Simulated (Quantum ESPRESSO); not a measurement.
# SiC: wurtzite against rock salt under pressure

Which form of SiC has the lower enthalpy, and does pressure change the order? Both are relaxed at the same set pressures.

Calculated with Quantum ESPRESSO 7.5, PBEsol, GBRV 1.5 ultrasoft potentials, cutoff 680 eV, Fermi–Dirac smearing 0.02 eV, k-mesh 10×10×6, no spin polarisation, no spin-orbit coupling.

The rock salt cell takes smearing 0.05 eV and a 18×18×18 mesh.

Near zero pressure the wurtzite cell (P6_3mc, 4 atoms) is a = 3.0760 Å, b = 3.0760 Å, c = 5.0478 Å, α = 90.00°, β = 90.00°, γ = 120.00°; the rock salt cell (Fm-3m, 2 atoms) is a = 2.8529 Å, b = 2.8529 Å, c = 2.8529 Å, α = 60.00°, β = 60.00°, γ = 60.00°.

```csv
P (GPa),"V, wurtzite (Å³)","V, rock salt (Å³)",ΔE (meV),ΔH = ΔE + PΔV (meV)
−4,21.070,16.682,1303.3,1412.8
0,20.681,16.418,1304.9,1304.9
10,19.842,15.831,1297.3,1047.0
15,19.477,15.575,1288.8,923.5
20,19.141,15.347,1277.1,803.4
30,18.541,14.930,1248.6,572.5
```

Values are for a formula unit, differences are rock salt less wurtzite, and 1 GPa Å³ = 6.2415 meV. **Question.** Give ΔH at 5 GPa, a row left out above, and the pressure at which the two forms cross, if they do.

Least squares with ΔH = h0 + h1 P + h2 P² gives h0 = 1305.3 meV, h1 = −26.50 meV/GPa and h2 = 0.069 meV/GPa². Since dH/dP = V, the slope should equal ΔV: −4.263 Å³ × 6.2415 = −26.61 meV/GPa at 0 GPa. At 5 GPa the fit gives 1174.5 meV. The run itself gives 1174.0 meV, so the estimate misses by 0.5 meV; the fitted rows themselves lie up to 0.4 meV off the law.

ΔH keeps its sign from -4 to 30 GPa, so the wurtzite form stays lower over the range; the rock salt form is denser and gains with pressure. This compares two forms alone, at zero temperature, without vibrations or barriers; other forms may lie lower. At this level the zinc blende form lies below both at 0 GPa.

Measured cost of this study's runs, whether or not they are used above (Quantum ESPRESSO's pw.x, PBEsol, SiC, cutoff 680.3 eV), on shared hosts:

| run | atoms | k-mesh | hardware | runs | wall time |
| --- | --- | --- | --- | --- | --- |
| cell relaxation | 4 | 10×10×6 | 4 MPI ranks of Arm Neoverse V1 | 1 | 19 s |
| cell relaxation, bands at fixed density and linear response | 4 | 10×10×6 | 4 MPI ranks of Arm Neoverse V1 | 7 | 73 to 84 s each |
| cell relaxation | 2 | 18×18×18 | 4 MPI ranks of Intel Xeon Platinum 8375C at 2.90GHz (Ice Lake) | 8 | 7.6 to 17 s each |
| cell relaxation, bands at fixed density and linear response | 2 | 11×11×11 | 4 MPI ranks of Arm Neoverse V1 | 1 | 22 s |

[Logs are printed without paths, hosts, clocks, repeated set-up lines and the standing remarks that a program may print on its own settings, such as how far it seeks lower states.]
